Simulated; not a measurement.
# Scatterers in a linear Cd chain, part 4 of 5

Aim: how strongly do single defects scatter electrons in this chain?

DFT PBE, plane waves, PAW; relaxation of a chain's period (the session's first sound run).

So far, conductance of the junction (G₀): step 4 (transmission, 12 atoms, defect one atom moved sideways, not relaxed) 8.6e-9; step 6 (the open system, 13 atoms, defect H placed at the side, bridge site) 2.3e-8.

**7. Relaxing the junction, 14 atoms, defect HH set into the chain**

This step: DFT PBE, plane waves, PAW; relaxation of a junction in a chain, ends held.

System of this step: linear Cd chain, HH set into the chain. The cell holds 14 atoms: 12 Cd and 2 H. Cell: a = 7.500 Å, b = 7.500 Å, c = 40.595 Å, α = 90.0°, β = 90.0°, γ = 90.0°. Regions: held atoms, 7 atoms (7 Cd); free atoms, 7 atoms (5 Cd and 2 H). Vacuum lies along a and b. The structure's axis is c.

7 atoms at the defect are free to relax, while 7 stay where the perfect chain has them, so that the ends still repeat as a lead.

File input.yaml:

```yaml
crystal:
  lattice:
    - [7.5, 0.0, 0.0]
    - [0.0, 7.5, 0.0]
    - [0.0, 0.0, 40.5947535824]
  atoms:
    - { symbol: Cd, position: [0.5, 0.5, 0.0] }
    - { symbol: Cd, position: [0.5, 0.5, 0.080261097] }
    - { symbol: Cd, position: [0.5, 0.5, 0.160522195] }
    - { symbol: Cd, position: [0.5, 0.5, 0.240783292] }
    - { symbol: Cd, position: [0.5, 0.5, 0.321044389] }
    - { symbol: Cd, position: [0.5, 0.5, 0.401305486] }
    - { symbol: Cd, position: [0.5, 0.5, 0.481566584] }
    - { symbol: Cd, position: [0.5, 0.5, 0.598694514] }
    - { symbol: Cd, position: [0.5, 0.5, 0.678955611] }
    - { symbol: Cd, position: [0.5, 0.5, 0.759216708] }
    - { symbol: Cd, position: [0.5, 0.5, 0.839477805] }
    - { symbol: Cd, position: [0.5, 0.5, 0.919738903] }
    - { symbol: H, position: [0.5, 0.5, 0.522520151] }
    - { symbol: H, position: [0.5, 0.5, 0.543458818] }
kpoints:
  mp_grid: { grid: [1, 1, 2] }
scf:
  occupations: { method: fermi_dirac, width: 0.05 }
hamiltonian:
  xc: pbe
relax:
  constraints: [{ sites: [0, 1, 2, 3, 9, 10, 11] }]
  f_tol: 0.03
  max_steps: 40
```

Started as:

```sh
$ dft run input.yaml --threads 4 --pin off --max-ram 8192MiB --backend cpu --events-out ev --progress --plain --runs-dir out
```

Numbers of over 12 decimals in the logs are rounded to 6 here.

What it wrote:

```text
[...]
Crystal: 14 atoms, lattice volume = 2283.455 Å³
Basis set: ecut = 420 eV, 44663 PW (Γ), exchange–correlation on 108×108×576 points (8 copies of the dense FFT grid, shifted against one another)
Bands: 146, of which v1, the nominal top of the filled ones, is band 121 counted from 1 (120 counted from 0)
Symmetry: 8 space group operations
[...]
k-points: 2
[...]
SCF iter   1: F=—  HF=-99076.548293 eV  |F-HF|=—  |Δ(HF+E_count)|=         —  Δρ=9.67e-4  dr2=1.48e-1  ethr=1.77e-3  ⟨swp⟩=10.0  Hψ=1360  notcnv=0  defer=2
[...]
SCF iter   8: F=-99076.537604 eV  HF=-99076.537604 eV  |F-HF|=4.25e-7  |Δ(HF+E_count)|=   9.77e-6  Δρ=5.89e-6  dr2=1.54e-6  ethr=9.30e-9  ⟨swp⟩=2.0  Hψ=787  notcnv=0
SCF 1 converged in 8 iterations: F = -99076.537604 eV  dr2 = 1.54e-6
[...]
relax step   1: F+E_penalty+E_count = -99076.53760399 eV  Δ(F+E_penalty+E_count) = +0.000e0 eV  max|allowed force component| = 3.087e0 eV/Å  Δτ_max = 0.0000 Å  (8 SCF iters, dr2 threshold 2.25e-5 eV, accepted)
[...]
SCF iter   7: F=-99077.049903 eV  HF=-99077.049899 eV  |F-HF|=3.83e-6  |Δ(HF+E_count)|=   4.54e-6  Δρ=2.11e-5  dr2=1.12e-5  ethr=4.13e-8  ⟨swp⟩=2.0  Hψ=740  notcnv=0
SCF 2 converged in 7 iterations: F = -99077.049903 eV  dr2 = 1.12e-5
relax step   2: F+E_penalty+E_count = -99077.04990275 eV  Δ(F+E_penalty+E_count) = -5.123e-1 eV  max|allowed force component| = 1.596e0 eV/Å  Δτ_max = 0.1581 Å  (7 SCF iters, dr2 threshold 1.00e-4 eV, accepted)
SCF iter   1: F=—  HF=-99077.306576 eV  |F-HF|=—  |Δ(HF+E_count)|=         —  Δρ=2.04e-3  dr2=8.52e-2  ethr=5.00e-4  ⟨swp⟩=7.5  Hψ=849  notcnv=0  defer=5
[...]
SCF iter   7: F=-99077.289732 eV  HF=-99077.289730 eV  |F-HF|=2.76e-6  |Δ(HF+E_count)|=   6.57e-6  Δρ=2.08e-5  dr2=1.10e-5  ethr=4.13e-8  ⟨swp⟩=2.0  Hψ=811  notcnv=0
SCF 3 converged in 7 iterations: F = -99077.289732 eV  dr2 = 1.10e-5
[...]
relax step   3: F+E_penalty+E_count = -99077.28973242 eV  Δ(F+E_penalty+E_count) = -2.398e-1 eV  max|allowed force component| = 2.991e-1 eV/Å  Δτ_max = 0.1997 Å  (7 SCF iters, dr2 threshold 1.00e-4 eV, accepted)
[...]
relax step   4: F+E_penalty+E_count = -99077.34139985 eV  Δ(F+E_penalty+E_count) = -5.167e-2 eV  max|allowed force component| = 1.322e-1 eV/Å  Δτ_max = 0.1534 Å  (7 SCF iters, dr2 threshold 5.59e-6 eV, accepted)
[...]
relax step   5: F+E_penalty+E_count = -99077.34809780 eV  Δ(F+E_penalty+E_count) = -6.698e-3 eV  max|allowed force component| = 1.066e-1 eV/Å  Δτ_max = 0.1197 Å  (8 SCF iters, dr2 threshold 1.09e-6 eV, accepted)
[...]
relax step   6: F+E_penalty+E_count = -99077.35092599 eV  Δ(F+E_penalty+E_count) = -2.828e-3 eV  max|allowed force component| = 3.638e-2 eV/Å  Δτ_max = 0.0339 Å  (6 SCF iters, dr2 threshold 2.22e-6 eV, accepted)
SCF iter   1: F=—  HF=-99077.351280 eV  |F-HF|=—  |Δ(HF+E_count)|=         —  Δρ=1.00e-4  dr2=1.61e-4  ethr=4.39e-7  ⟨swp⟩=4.0  Hψ=555  notcnv=0  defer=23
[...]
SCF iter   7: F=-99077.351007 eV  HF=-99077.351007 eV  |F-HF|=1.53e-8  |Δ(HF+E_count)|=   2.75e-8  Δρ=6.41e-7  dr2=2.93e-8  ethr=4.13e-11  ⟨swp⟩=2.0  Hψ=729  notcnv=0
SCF 7 converged in 7 iterations: F = -99077.351007 eV  dr2 = 2.93e-8
relax step   7: F+E_penalty+E_count = -99077.35100696 eV  Δ(F+E_penalty+E_count) = -8.096e-5 eV  max|allowed force component| = 5.433e-3 eV/Å  Δτ_max = 0.0054 Å  (7 SCF iters, accepted)
SCF converged after 7 iterations
Free energy (F): -99077.351007 eV
[...]
Internal energy: -99077.350980 eV  (E = F + TS)
E sigma→0 (E₀):  -99077.350993 eV
Entropy (-TS):   -0.000027 eV (-0.002 meV/atom)
Fermi energy:    -0.985274 eV
[...]
--- Forces (eV/Å), atoms counted from 1 ---
  atom   1  Cd    -0.00000000     0.00000000     0.00158167
  atom   2  Cd    -0.00000000     0.00000000     0.00406269
  atom   3  Cd    -0.00000000     0.00000000     0.01173327
  atom   4  Cd     0.00000000     0.00000000    -0.23924868
  atom   5  Cd     0.00000000     0.00000000    -0.00024348
  atom   6  Cd     0.00000000     0.00000000     0.00001518
  atom   7  Cd     0.00000000     0.00000000     0.00105115
  atom   8  Cd    -0.00000000     0.00000000     0.00066693
  atom   9  Cd    -0.00000000     0.00000000     0.00016601
  atom  10  Cd     0.00000000     0.00000000     0.22196803
  atom  11  Cd    -0.00000000     0.00000000    -0.00390566
  atom  12  Cd    -0.00000000     0.00000000     0.00000920
  atom  13  H     -0.00000000     0.00000000     0.00543295
  atom  14  H     -0.00000000     0.00000000    -0.00345872
  max |Σ_I F_I| component: 1.69e-4 eV/Å
--- Relaxed structure (7 steps of the walk, 7 accepted, 0 SCFs on fresh bases) ---
  F+E_penalty+E_count = -99077.35100696 eV   max|allowed force component| = 5.433e-3 eV/Å
  atoms:
    - { symbol: Cd, position: [0.5, 0.5, 0.0] }
    - { symbol: Cd, position: [0.5, 0.5, 0.080261097] }
    - { symbol: Cd, position: [0.5, 0.5, 0.160522195] }
    - { symbol: Cd, position: [0.5, 0.5, 0.240783] }
    - { symbol: Cd, position: [0.5, 0.5, 0.315363] }
    - { symbol: Cd, position: [0.5, 0.5, 0.390133] }
    - { symbol: Cd, position: [0.5, 0.5, 0.466012] }
    - { symbol: Cd, position: [0.5, 0.5, 0.608067] }
    - { symbol: Cd, position: [0.5, 0.5, 0.684124] }
    - { symbol: Cd, position: [0.5, 0.5, 0.759216708] }
    - { symbol: Cd, position: [0.5, 0.5, 0.839477805] }
    - { symbol: Cd, position: [0.5, 0.5, 0.919739] }
    - { symbol: H, position: [0.5, 0.5, 0.527539] }
    - { symbol: H, position: [0.5, 0.5, 0.546512] }
```

Run time: 60 s. Hardware: 4 threads of Arm Neoverse V1, shared host; peak memory 3 GiB.

Step by step:

| step | energy less that of the first step (eV) | largest force component (eV/Å) |
| --- | --- | --- |
| 1 | 0.0000 | 3.0873 |
| 2 | -0.5123 | 1.5965 |
| 3 | -0.7521 | 0.2991 |
| 4 | -0.8038 | 0.1322 |
| 5 | -0.8105 | 0.1066 |
| 6 | -0.8133 | 0.0364 |
| 7 | -0.8134 | 0.0054 |

Forces are held to the 8 operations that the run works with; a distortion that breaks them can't arise in this run.

The atoms that moved most (Å):

| atom | dx | dy | dz | length |
| --- | --- | --- | --- | --- |
| Cd7 | 0.000 | 0.000 | -0.631 | 0.631 |
| Cd6 | 0.000 | 0.000 | -0.454 | 0.454 |
| Cd8 | 0.000 | 0.000 | 0.380 | 0.380 |
| Cd5 | 0.000 | 0.000 | -0.231 | 0.231 |
| Cd9 | 0.000 | 0.000 | 0.210 | 0.210 |
| H13 | 0.000 | 0.000 | 0.204 | 0.204 |
| H14 | 0.000 | 0.000 | 0.124 | 0.124 |

The largest force component on a free atom ends at 0.005 eV/Å, under the limit of 0.03. The first H ends nearest to H at 0.77 Å. 2 atoms of the wire itself, hydrogen apart, moved by over 0.45 Å, up to 0.63 Å.

**8. Transmission, 14 atoms, defect HH set into the chain**

This step: DFT PBE, plane waves, PAW; transmission of a junction in a chain.

The transmission is computed for this geometry in the same way.

File input.yaml:

```yaml
crystal:
  lattice:
    - [7.5, 0.0, 0.0]
    - [0.0, 7.5, 0.0]
    - [0.0, 0.0, 40.5947535824]
  atoms:
    - { symbol: Cd, position: [0.5, 0.5, 0.0] }
    - { symbol: Cd, position: [0.5, 0.5, 0.080261097] }
    - { symbol: Cd, position: [0.5, 0.5, 0.160522195] }
    - { symbol: Cd, position: [0.5, 0.5, 0.240783292] }
    - { symbol: Cd, position: [0.5, 0.5, 0.3153634598] }
    - { symbol: Cd, position: [0.5, 0.5, 0.3901330054] }
    - { symbol: Cd, position: [0.5, 0.5, 0.4660123956] }
    - { symbol: Cd, position: [0.5, 0.5, 0.6080673137] }
    - { symbol: Cd, position: [0.5, 0.5, 0.6841241582] }
    - { symbol: Cd, position: [0.5, 0.5, 0.759216708] }
    - { symbol: Cd, position: [0.5, 0.5, 0.839477805] }
    - { symbol: Cd, position: [0.5, 0.5, 0.919738903] }
    - { symbol: H, position: [0.5, 0.5, 0.5275387356] }
    - { symbol: H, position: [0.5, 0.5, 0.5465116463] }
kpoints:
  mp_grid: { grid: [1, 1, 3] }
scf:
  occupations: { method: fermi_dirac, width: 0.05 }
hamiltonian:
  xc: pbe
output:
  transmission:
    e_range: [-2, 2]
    de: 0.035
    kmesh: [1, 1]
    reduced_basis: true
    leads: [[11, 0]]
  dos: { projected: true, e_range: [-4, 3] }
  write_potential: true
  write_density: true
  volumetric_format: npy
```

What it wrote:

```text
[...]
Crystal: 14 atoms, lattice volume = 2283.455 Å³
Basis set: ecut = 420 eV, 44663 PW (Γ)
Bands: 146, of which v1, the nominal top of the filled ones, is band 121 counted from 1 (120 counted from 0)
Symmetry: 8 space group operations
[...]
k-points: 2 of 3 (time reversal used)
[...]
SCF iter   1: F=—  HF=-99077.357110 eV  |F-HF|=—  |Δ(HF+E_count)|=         —  Δρ=7.45e-4  dr2=8.34e-2  ethr=1.77e-3  ⟨swp⟩=11.5  Hψ=1281  notcnv=0  defer=2
[...]
SCF iter   9: F=-99077.352007 eV  HF=-99077.352007 eV  |F-HF|=4.27e-8  |Δ(HF+E_count)|=   3.88e-7  Δρ=1.68e-6  dr2=5.83e-8  ethr=4.13e-11  ⟨swp⟩=20.0  Hψ=1464  notcnv=0
SCF 1 converged in 9 iterations: F = -99077.352007 eV  dr2 = 5.83e-8
[...]
transmission: 51 of 306 steps passed
transmission: 102 of 306 steps passed
[...]
transmission: 306 of 306 steps passed
[...]
Second SCF, for the conductance: iteration 1, dr2 7.010e-8 eV
Second SCF, for the conductance: iteration 2, dr2 2.981e-8 eV
Second SCF, for the conductance: iteration 3, dr2 1.163e-7 eV
Second SCF, for the conductance: iteration 4, dr2 5.196e-9 eV
transmission: 51 of 306 steps passed
transmission: 102 of 306 steps passed
[...]
transmission: 306 of 306 steps passed
SCF converged after 9 iterations
Free energy (F): -99077.352007 eV
[...]
Internal energy: -99077.351987 eV  (E = F + TS)
E sigma→0 (E₀):  -99077.351997 eV
Entropy (-TS):   -0.000020 eV (-0.001 meV/atom)
Fermi energy:    -0.982618 eV
[...]
--- Band table (eV) ---
  k-point 0: bands = [... 117 lower, -3.0068, -2.6061, -1.8835, -1.6744, -0.2630, -0.0127, 0.0038, 0.0038, ... 21 higher]
  k-point 1: bands = [... 117 lower, -3.0931, -2.5051, -2.0345, -1.5513, -0.4149, 0.0040, 0.0040, 0.1396, ... 21 higher]
--- Transmission ---
  basis      : 497 plane waves across, 51 finite elements along
  points     : 1, standing for a mesh of 1 x 1
[...]
filled         : 14.7 meV over the level at which it is neutral
    channels       : 0.000000e0 a spin
[...]
slowest decay  : 0.0590 /Å at (0.0000, 0.0000)
  junction   : crystal 0 to crystal 0, 1.63 to 38.97 Å
    transmission   : 0.000000e0 a spin
[...]
conductance    : 6.5120e5 S/m² at 300 K (6.4340e5 on every other energy)
[...]
resistance     : 8.7212e5 Ω µm² beyond half of each lead's own
```

Wall time 2.2 min (4 threads); peak memory 5.4 GiB.

Numbers from this step:

```yaml
step_of_the_lead_s_hamiltonian: 8.2 meV
slowest_decay_in_the_lead_at_the_energy_nearest_the_fermi_level: 0.059 Å⁻¹
conductance_of_the_junction: 4.73e-9 G₀
```

The transmission, one spin by energy, zero at the Fermi level:

energy (eV), transmission, one spin and a bar:
```
    -2.00      0.134 ######
    -1.90      0.129 #####
    -1.79      0.127 #####
    -1.69      0.130 #####
    -1.58      0.137 ######
    -1.48      0.150 ######
    -1.37      0.169 #######
    -1.23      0.208 #########
    -1.12      0.251 ##########
    -1.02      0.309 #############
    -0.92      0.386 ################
    -0.81      0.481 ####################
    -0.70      0.592 #########################
    -0.60      0.698 #############################
    -0.56      0.720 ##############################
    -0.49      0.000 
    -0.39      0.000 
    -0.28      0.000 
    -0.18      0.000 
    -0.07      0.000 
    -0.01      0.000 
     0.07      0.000 
     0.17      0.000 
     0.28      0.000 
     0.38      0.000 
     0.48      0.165 #######
     0.59      0.641 ###########################
     0.62      0.641 ###########################
     0.69      0.618 ##########################
     0.80      0.565 ########################
     0.91      0.507 #####################
     1.01      0.453 ###################
     1.11      0.406 #################
     1.22      0.369 ###############
     1.36      0.347 ##############
     1.47      0.346 ##############
     1.57      0.352 ###############
     1.68      0.357 ###############
     1.78      0.365 ###############
     1.89      0.378 ################
     1.99      0.397 #################
```

Open channels of the lead, one spin against energy, zero at the Fermi level:

| energy (eV) | open channels of the lead, one spin |
| --- | --- |
| -2.000 | 1 |
| -1.895 | 1 |
| -1.790 | 1 |
| -1.685 | 1 |
| -1.615 | 1 |
| -1.510 | 1 |
| -1.405 | 1 |
| -1.300 | 1 |
| -1.195 | 1 |
| -1.090 | 1 |
| -0.985 | 1 |
| -0.915 | 1 |
| -0.810 | 1 |
| -0.705 | 1 |
| -0.600 | 1 |
| -0.495 | 0 |
| -0.390 | 0 |
| -0.285 | 0 |
| -0.215 | 0 |
| -0.110 | 0 |
| -0.005 | 0 |
| 0.100 | 0 |
| 0.205 | 0 |
| 0.310 | 0 |
| 0.415 | 0 |
| 0.485 | 1 |
| 0.590 | 1 |
| 0.695 | 1 |
| 0.800 | 1 |
| 0.905 | 1 |
| 1.010 | 1 |
| 1.115 | 1 |
| 1.185 | 1 |
| 1.290 | 3 |
| 1.395 | 3 |
| 1.500 | 3 |
| 1.605 | 3 |
| 1.710 | 3 |
| 1.815 | 3 |
| 1.885 | 3 |

Projected DOS an atom over height of the atomic layer and energy from the Fermi level. Layers: Cd Cd Cd Cd Cd Cd Cd H H Cd Cd Cd Cd Cd (hydrogen named only where alone); broadened by a Gaussian of 0.15 eV, since few k-points sample the long cell.

Ten even steps from '_' (0.00 states/eV) to '@' (1.44 states/eV), each cell a mean:
```
____________________________
____________________________
____________________________
____________________________
____________________________
____________________________
____________________________
............______________..
----------::..____..::::::::
......::----::____::------::
______..::::..____::----::..
--::____......____::::..__..
====..__..::::____----..__::
....::..__..::____::..__..::
__::++::__::==____--..__--==
----..==....==____--__..==..
----..==::__++____==__--==..
----==..--__==____**__++..==
==::**..--..==____**..++--==
==**==--::--==____==::--##==
%%%%##%%..##++____::--__##@@
@@@@%%++__**--____..::__--%%
```
Columns: height of the atomic layer (Å) from 0 to 37.3 (not evenly spaced); rows upwards: energy from the Fermi level (eV) from -3.98 to 1.47.

The conductance is 4.7e-9 G₀, with 0 channels a spin open in the lead. The lead's Hamiltonian steps by 8.2 meV, which the program lets pass, though it counts in the error estimate. The largest term of the program's error estimate is 74 %.

(Continued in part 5 of 5.)

[Logs are printed without paths, hosts, clocks, repeated set-up lines and the standing remarks that a program may print on its own settings, such as how far it seeks lower states.]

[Hosts, paths, dates, database ids (printed as entryN), source tags and the programs' standing remarks are cut or masked in the printed files.]
